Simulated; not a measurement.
# Quasiparticle gap of Ge5F2 (fluorine-terminated (110) film, 5 layers)

Aim: the quasiparticle gap of Ge5F2 (fluorine-terminated (110) film, 5 layers), starting from PBEsol.

Calculated with an electronic-structure code; PBEsol, then G0W0 on it, plane waves, PAW.

Most raw output is cut from this account.

### 1. Starting point

The cell holds 14 atoms: 10 Ge and 4 F. Its edges and angles: a = 4.001 Å, b = 5.658 Å, c = 48.700 Å, α = 90.0°, β = 90.0°, γ = 90.0°. It derives from Ge. Vacuum lies along c.

The start is a generated structure, not a measured one. The Coulomb interaction is cut off across the vacuum.

### 2. Relaxing the structure

A relaxation at this level of theory: leftover forces would pass straight into the levels.

This step: DFT, PBEsol, plane waves, PAW; PAW set soft_1.

File input.yaml:

```yaml
crystal:
  lattice:
    - [4.000810168, 0.0, 0.0]
    - [0.0, 5.658, 0.0]
    - [0.0, 0.0, 48.7]
  atoms:
    - { symbol: Ge, position: [0.0, 0.0, 0.4178478408] }
    - { symbol: Ge, position: [0.0, 0.75, 0.45892392] }
    - { symbol: Ge, position: [0.5, 0.5, 0.45892392] }
    - { symbol: Ge, position: [0.5, 0.25, 0.4178478408] }
    - { symbol: Ge, position: [0.0, 0.0, 0.5] }
    - { symbol: Ge, position: [0.0, 0.75, 0.54107608] }
    - { symbol: Ge, position: [0.5, 0.5, 0.54107608] }
    - { symbol: Ge, position: [0.5, 0.25, 0.5] }
    - { symbol: Ge, position: [0.0, 0.0, 0.5821521592] }
    - { symbol: Ge, position: [0.5, 0.25, 0.5821521592] }
    - { symbol: F, position: [0.0, 0.827601046, 0.3895219476] }
    - { symbol: F, position: [0.5, 0.422398954, 0.3895219476] }
    - { symbol: F, position: [0.0, 0.827601046, 0.6104780524] }
    - { symbol: F, position: [0.5, 0.422398954, 0.6104780524] }
  periodic: [true, true, false]
kpoints:
  mp_grid: { grid: [6, 4, 1] }
hamiltonian:
  xc: pbesol
  pseudopotentials: { kind: paw, paw: { folder: soft_1 }, xc_functional: pbe }
scf:
  occupations: { method: fermi_dirac, width: 0.02 }
relax:
  f_tol: 0.02
  max_steps: 100
output:
  write_density: true
  write_potential: true
  elf: true
  volumetric_format: npy
```

Launch:

```sh
> dft run input.yaml --threads 3 --pin off --max-ram 92160MiB --backend cuda --events-out ev --progress --plain --runs-dir out --devices 1 --max-vram 13GiB
```

The job ended after 14 s (1 × NVIDIA H100 80GB HBM3 (shared by 6 runs) with 3 threads of AMD EPYC 7R13 (Zen 3), shared host; peak memory 1.6 GiB; 27 s of CPU time).

The steps of the relaxation:

| step | energy less that of the first step (eV) | largest force component (eV/Å) |
| --- | --- | --- |
| 1 | 0.0000 | 1.3067 |
| 2 | -0.1285 | 0.5605 |
| 3 | -0.1577 | 0.3404 |
| 4 | -0.1827 | 0.0937 |
| 5 | -0.1847 | 0.0022 |
| 6 | -0.1847 | 0.0024 |

The run keeps the 8 symmetry operations that it works with, so distortions that break them were not tested.

The atoms that moved most (Å):

| atom | dx | dy | dz | length |
| --- | --- | --- | --- | --- |
| F14 | 0.000 | 0.051 | 0.011 | 0.053 |
| F13 | 0.000 | -0.051 | 0.011 | 0.053 |
| F12 | 0.000 | 0.051 | -0.011 | 0.053 |
| F11 | 0.000 | -0.051 | -0.011 | 0.053 |
| Ge1 | 0.000 | 0.020 | 0.004 | 0.020 |
| Ge9 | 0.000 | 0.020 | -0.004 | 0.020 |
| Ge4 | 0.000 | -0.020 | 0.004 | 0.020 |
| Ge10 | 0.000 | -0.020 | -0.004 | 0.020 |

### 3. The PBEsol band structure

Levels along a band path, at the cheap level, show where the edges lie and whether the meshes to come will hold them.

The cell differs from the one that the last finished run ended in (c 48.700 → 44.800 Å).

File input.yaml:

```yaml
crystal:
  lattice:
    - [4.000810168, 0.0, 0.0]
    - [0.0, 5.658, 0.0]
    - [0.0, 0.0, 44.8]
  atoms:
    - { symbol: Ge, position: [0.0, 0.0034739222, 0.4107775823] }
    - { symbol: Ge, position: [0.0, 0.7500228169, 0.4553454924] }
    - { symbol: Ge, position: [0.5, 0.4999771831, 0.4553454924] }
    - { symbol: Ge, position: [0.5, 0.2465260778, 0.4107775823] }
    - { symbol: Ge, position: [0.0, 0.0002228646, 0.5] }
    - { symbol: Ge, position: [0.0, 0.7500228169, 0.5446545076] }
    - { symbol: Ge, position: [0.5, 0.4999771831, 0.5446545076] }
    - { symbol: Ge, position: [0.5, 0.2497771354, 0.5] }
    - { symbol: Ge, position: [0.0, 0.0034739222, 0.5892224177] }
    - { symbol: Ge, position: [0.5, 0.2465260778, 0.5892224177] }
    - { symbol: F, position: [0.0, 0.8185065345, 0.3796490739] }
    - { symbol: F, position: [0.5, 0.4314934655, 0.3796490739] }
    - { symbol: F, position: [0.0, 0.8185065345, 0.6203509261] }
    - { symbol: F, position: [0.5, 0.4314934655, 0.6203509261] }
  periodic: [true, true, false]
kpoints:
  mp_grid: { grid: [6, 4, 1] }
  band_path:
    path: [[0, 0, 0], [0.5, 0, 0], [0.5, 0.5, 0], [0, 0.5, 0], [0, 0, 0]]
    npoints: 10
hamiltonian:
  xc: pbesol
  pseudopotentials: { kind: paw, paw: { folder: soft_1 }, xc_functional: pbe }
scf:
  occupations: { method: fermi_dirac, width: 0.02 }
  n_extra_bands: 8
output:
  eigenvalues: true
  forces: true
  stress: true
  write_density: true
  write_potential: true
  elf: true
  volumetric_format: npy
```

The job ended after 12 s (1 × NVIDIA H100 80GB HBM3 (shared by 6 runs) with 3 threads; peak memory 1.6 GiB; 16 s of CPU time).

Numbers from this step:

```
filled bands                    : 84
gap                             : 0.5503 eV
valence top at                  : Γ
conduction bottom at            : k = (0.000, 0.100, 0.000)
least direct gap                : 0.5655 eV
cell height                     : 44.8 Å
thickness between outer atoms   : 10.78 Å
ionisation potential (top face) : 6.745 eV
electron affinity (top face)    : 6.194 eV
```

The gap is indirect, with the least direct gap 0.015 eV higher.

Electronic bands along the path, in eV, zero at the top of the highest nominally filled band:

| point | band 81 | band 82 | band 83 | band 84 | band 85 | band 86 | band 87 | band 88 |
| --- | --- | --- | --- | --- | --- | --- | --- | --- |
| Γ | -1.05 | -1.03 | -0.32 | 0.00 | 0.57 | 0.92 | 1.47 | 1.83 |
| halfway | -2.18 | -1.80 | -1.69 | -1.26 | 1.03 | 1.48 | 2.16 | 2.42 |
| X | -2.29 | -2.29 | -1.79 | -1.79 | 1.35 | 1.35 | 1.47 | 1.47 |
| halfway | -2.25 | -2.25 | -1.65 | -1.65 | 1.55 | 1.55 | 1.73 | 1.73 |
| S | -1.67 | -1.67 | -1.63 | -1.63 | 0.97 | 0.97 | 2.65 | 2.65 |
| halfway | -1.65 | -1.48 | -1.47 | -1.19 | 1.56 | 2.21 | 2.28 | 2.35 |
| Y | -1.47 | -1.38 | -0.95 | -0.85 | 0.62 | 0.65 | 1.27 | 1.52 |
| halfway | -1.05 | -1.03 | -0.62 | -0.58 | 0.62 | 1.01 | 1.20 | 1.59 |
| Γ | -1.05 | -1.03 | -0.32 | 0.00 | 0.57 | 0.92 | 1.47 | 1.83 |

ELF in the cb plane at fractional x = 0.000, with atoms of Ge and F within 0.2 Å of it. It is the smooth field of the valence electrons, not physical close to the nuclei.

Ten even steps from '0' (0.00) to '9' (0.81), each cell a mean:
```
58866786322588667863213688631000000000000000
89754698545797556985336889951000000000000000
98522478756874224796338879951000000000000000
76334257645763352675228999841000000000000000
55422455322454224552015898520000000000000000
34554543101245545431001343100000000000000000
13455531000134555310000000000000000000000000
01233210000012332100000000000000000000000000
00011100000000111000000000000000000000000000
00000000010000000000110000000000000000000000
10000001232100000012332000000000000000000000
31000013555420000124565200000000000000000000
43100135555541000245555310000000000000000000
54211355323553212454234310000000000000000000
46544565252466445652523333210000000000000000
```
Columns run along c (16.0 Å, from fractional 0.43 to 0.78 of the cell), rows up along b (5.7 Å). Atoms in or near the plane, at fractional coordinates: Ge at (0.46, 0.75), Ge at (0.50, 0.00), Ge at (0.54, 0.75), Ge at (0.59, 0.00), F at (0.62, 0.82).

Valence density in the cb plane at fractional x = 0.000, with atoms of Ge and F within 0.2 Å of it. It is the smooth field of the valence electrons, not physical close to the nuclei.

Ten steps, logarithmic in the rise over the least value, from '0' (0 e/Å³) to '9' (37 e/Å³), each cell a mean:
```
00000000000000000002222686211111126862111111
00000000000000000014653232212222122322122221
00000000000000000025763111124774111111147741
00000000000000000014652100115995110001159951
00000000000000000001221000014773100000147731
00000000000000000000000000001221000000012210
00000000000000000000000000000110000000001100
00000000000000000000000000000000000000000000
00000000000000000000000000000000000000000000
00000000000000000000000000000000000000000000
00000000000000000000000000000000000000000000
00000000000000000000000010000000000100000000
00000000000000000000001121100000011211000000
00000000000000000000002565200000025642000000
00000000000000000000013898310000138973100001
```
Columns run along c (16.0 Å, from fractional 0.22 to 0.57 of the cell), rows up along b (5.7 Å). Atoms in or near the plane, at fractional coordinates: Ge at (0.41, 0.00), Ge at (0.46, 0.75), Ge at (0.50, 0.00), Ge at (0.54, 0.75), F at (0.38, 0.82).

### 4. One-shot GW

Now the one-shot GW correction: screening in the RPA, then the self-energy of the levels asked for. This step takes PAW set soft_1 files.

This step: G0W0 on PBEsol, plane waves, PAW; PAW set soft_1.

Changes to input.yaml since step 3:

```diff
@@ -22,6 +22,3 @@
 kpoints:
-  mp_grid: { grid: [6, 4, 1] }
-  band_path:
-    path: [[0, 0, 0], [0.5, 0, 0], [0.5, 0.5, 0], [0, 0.5, 0], [0, 0, 0]]
-    npoints: 10
+  mp_grid: { grid: [4, 4, 1] }
 hamiltonian:
@@ -30,11 +27,9 @@
 scf:
-  occupations: { method: fermi_dirac, width: 0.02 }
-  n_extra_bands: 8
-output:
-  eigenvalues: true
-  forces: true
-  stress: true
-  write_density: true
-  write_potential: true
-  elf: true
-  volumetric_format: npy
+  occupations: { method: fixed }
+  convergence: { dr2_threshold: 1.0e-10 }
+gw:
+  n_empty_bands: 1495
+  ecut_chi: 75.0
+  qp_bands: [v4, c4]
+  qp_kpoints: band_edges
+  screening: { model: contour_deformation }
```

Wall time 3 min (1 × NVIDIA H100 80GB HBM3 (shared by 6 runs) with 3 threads); peak memory 9.7 GiB; 5 min of CPU time.

This step gave:

```
bands summed                                 : 1579
plane waves in the screening matrix          : 1437
q-points in the mesh                         : 16
G0W0 gap on the mesh                         : 1.140 eV
k of the valence top                         : 0, 0, 0
k of the conduction bottom                   : 0, -0.5, 0
starting gap on the mesh                     : 0.5609 eV
Z at the valence top                         : 0.6874
Z at the conduction bottom                   : 0.6909
least direct G0W0 gap on the computed points : 1.332 eV
```

The gap on the mesh goes from 0.56 eV to 1.14 eV, a correction of +0.58 eV, though a band edge has moved to another state.

Limits: finite bands, cutoff and mesh; coarse mesh for a sheet; no spin-orbit coupling. v1 is the top filled band, c1 the lowest empty one. The levels before and after the correction (eV, zero at the valence-band top of each column):

|  | conduction bottom | valence top |
| --- | --- | --- |
| Kohn-Sham | 0.56 | 0.00 |
| G0W0 | 1.14 | 0.00 |

|  | level | occupation | energy (eV) |
| --- | --- | --- | --- |
| Kohn-Sham | Γ v3 | 2 | -1.029 |
| Kohn-Sham | Γ v2 | 2 | -0.321 |
| Kohn-Sham | Γ v1 | 2 | 0.000 |
| Kohn-Sham | Γ c1 | 0 | 0.561 |
| Kohn-Sham | Γ c2 | 0 | 0.919 |
| Kohn-Sham | Γ c3 | 0 | 1.465 |
| Kohn-Sham | (0 -0.5 0) v3 | 2 | -1.386 |
| Kohn-Sham | (0 -0.5 0) v2 | 2 | -0.952 |
| Kohn-Sham | (0 -0.5 0) v1 | 2 | -0.853 |
| Kohn-Sham | (0 -0.5 0) c1 | 0 | 0.609 |
| Kohn-Sham | (0 -0.5 0) c2 | 0 | 0.643 |
| Kohn-Sham | (0 -0.5 0) c3 | 0 | 1.265 |
| G0W0 | Γ v3 | 2 | -1.115 |
| G0W0 | Γ v2 | 2 | -0.362 |
| G0W0 | Γ v1 | 2 | 0.000 |
| G0W0 | Γ c1 | 0 | 1.444 |
| G0W0 | Γ c2 | 0 | 1.332 |
| G0W0 | Γ c3 | 0 | 1.951 |
| G0W0 | (0 -0.5 0) v3 | 2 | -1.390 |
| G0W0 | (0 -0.5 0) v2 | 2 | -1.063 |
| G0W0 | (0 -0.5 0) v1 | 2 | -0.955 |
| G0W0 | (0 -0.5 0) c1 | 0 | 1.140 |
| G0W0 | (0 -0.5 0) c2 | 0 | 1.267 |
| G0W0 | (0 -0.5 0) c3 | 0 | 1.774 |

The parts of the quasiparticle energy at the two band edges (eV; QP = start + Σx + Σc − Vxc):

| run | edge | start | Σx | Σc | Vxc | Z | QP |
| --- | --- | --- | --- | --- | --- | --- | --- |
| G0W0 | valence top | -6.73 | -16.14 | 1.05 | -14.84 | 0.69 | -6.98 |
| G0W0 | conduction bottom | -6.12 | -10.71 | -3.20 | -14.19 | 0.69 | -5.84 |

 Where G0W0 reorders the edges (G0W0), the two states listed lie further apart at the start than the starting gap.

### 5. Spin-orbit coupling

Spin-orbit coupling can split or shift the edges; a non-collinear run measures by how much.

This step: DFT, PBEsol with spin-orbit coupling, plane waves, PAW; PAW set soft_1.

Changes to input.yaml since step 4:

```diff
@@ -22,14 +22,23 @@
 kpoints:
-  mp_grid: { grid: [4, 4, 1] }
+  mp_grid: { grid: [6, 4, 1] }
+  band_path:
+    path:
+      - [0.0, 0.0, 0.0]
+      - [0.5, 0.0, 0.0]
+      - [0.5, 0.5, 0.0]
+      - [0.0, 0.5, 0.0]
+      - [0.0, 0.1, 0.0]
+    npoints: 1
 hamiltonian:
   xc: pbesol
-  pseudopotentials: { kind: paw, paw: { folder: soft_1 }, xc_functional: pbe }
+  pseudopotentials: { kind: paw_fr, paw: { folder: soft_1 }, xc_functional: pbe }
 scf:
-  occupations: { method: fixed }
-  convergence: { dr2_threshold: 1.0e-10 }
-gw:
-  n_empty_bands: 1495
-  ecut_chi: 75.0
-  qp_bands: [v4, c4]
-  qp_kpoints: band_edges
-  screening: { model: contour_deformation }
+  occupations: { method: fermi_dirac, width: 0.02 }
+  n_extra_bands: 16
+magnetization:
+  noncollinear: true
+  spin_orbit: true
+output:
+  eigenvalues: true
+  forces: true
+  stress: true
```

It took 14 s on 1 × NVIDIA H100 80GB HBM3 (shared by 6 runs) with 3 threads; peak memory 1.8 GiB; 24 s of CPU time.

Numbers from this step:

* gap: 0.5491 eV
* valence top at: Γ
* conduction bottom at: k = (0.000, 0.100, 0.000)
* least direct gap: 0.5651 eV
* cell height: 44.8 Å
* thickness between outer atoms: 10.78 Å
* ionisation potential (top face): 6.741 eV
* electron affinity (top face): 6.192 eV

The gap is that of PBEsol.

With spin-orbit coupling the PBEsol gap goes from 0.550 eV to 0.549 eV, a change of −0.001 eV, read at the same corners and edge points and on the mesh. Added to the G0W0 gap, 1.140 eV, it gives 1.139 eV.

### 6. What came out

```yaml
pbesol_gap: 0.55 eV, indirect (only 15 meV under the direct gap)
g0w0_gap_on_the_mesh: 1.14 eV, from k = Γ to k = (0.000, -0.500, 0.000)
with_the_spin_orbit_change: 1.14 eV
gw_settings: 4×4×1 mesh, 1495 empty bands, screening to 75 eV, PAW set soft_1 files
known_limits: not at the basis limit; coarse mesh for a sheet
```

In words: The correction moves the gap on the mesh from 0.56 eV to 1.14 eV (+0.58 eV). The two states that bound the G0W0 gap shift by −0.26 and +0.28 eV on the run's own scale; in a sheet such absolute shifts are far from their band limit. G0W0 reorders the edges: its gap runs from Γ to (0.000, -0.500, 0.000), states that lie 0.61 eV apart in PBEsol. Like for like they move by +0.53 eV; the correction varies over the zone, so a rigid shift is only rough here. Z is 0.69 and 0.69 at the edges. The GW step took 3 min, about 15 times the 12 s of the PBEsol step. Bands and cutoff are finite, so the gap is not at the basis limit. The miss can reach some tenths of an eV and take either sign; the mesh is an error of its own. In a film the band edges may be surface states, so its gap need not approach the bulk's. At these cutoffs the gaps of films stand short of the band limit, often by tenths of an eV, while the trend with thickness is less touched. The mesh in the plane is coarse for a sheet; gap and any exciton binding can still move on denser ones.

[Paths, hosts, dates, memory and timing lines, banners, echoed tables and standing remarks are left out of the program output.]

[Logs are printed without paths, hosts, clocks, repeated set-up lines and the standing remarks that a program may print on its own settings, such as how far it seeks lower states.]

[Runs of the session that timed out or met a known fault of the program may be left out.]

[Cells called generated may have been cut or substituted from an entry of the Crystallography Open Database or the Materials Project.]

[Hosts, paths, dates, database ids (printed as entryN), source tags and the programs' standing remarks are cut or masked in the printed files.]
